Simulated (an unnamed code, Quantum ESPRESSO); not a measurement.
# 2H-WSSe, 1 layer against a metal electrode: the electrode's level over the Fermi level at a withheld member of a series

Method. Quantum ESPRESSO 7.5, PBE, GBRV ultrasoft. The slab is relaxed neutral under PBE-D3(BJ), then held. ESM with bc3: vacuum below and a metal electrode about 6 Å above the top atoms. Fermi-Dirac smearing of 0.004 Ry and a dense mesh. Charges are set per cell from the starting area. The series steps the charge of the slab (positive: electrons removed).

```tsv
charge of the slab	electrode's level over the Fermi level (eV)
1 ×10¹³ e/cm²	6.661
2 ×10¹³ e/cm²	7.656
3 ×10¹³ e/cm²	8.636
4.5 ×10¹³ e/cm²	10.093
6 ×10¹³ e/cm²	11.546
7 ×10¹³ e/cm²	12.513
```

**Question.** What is the electrode's level over the Fermi level at 8 ×10¹³ e/cm²?

By hand: The rows at 6 ×10¹³ e/cm² and 7 ×10¹³ e/cm² give a slope of (12.513 − (11.546))/(7 − (6)) = 0.967, so a straight line gives 13.480 eV. A parabola through these and the row at 4.5 ×10¹³ e/cm² gives 13.479 eV.

What the calculation gave: 13.481 eV. The line misses by −0.001 and the parabola by −0.002 eV. Both misses are under 5 % of the step from the nearer row.

Caveats: Vacuum fills the gap; ions don't answer the charge; added electrons can spill towards the electrode at the most negative charges. Charges count on the starting cell, which the relaxation changed by some per cent. Members without a usable value, or on the other side of zero field or charge, are not listed.

Wall times in the study that this comes from, which may hold more runs than are used here (Quantum ESPRESSO's pw.x, SCF, PBE, WSeS, 3 atoms, k-mesh 24×24×1, cutoff 40 Ry): 10 runs, 47 to 70 s each, on 4 MPI ranks of Intel Xeon at 2.60GHz (Ice Lake), shared host.

[Logs are printed without paths, hosts, clocks, repeated set-up lines and the standing remarks that a program may print on its own settings, such as how far it seeks lower states.]
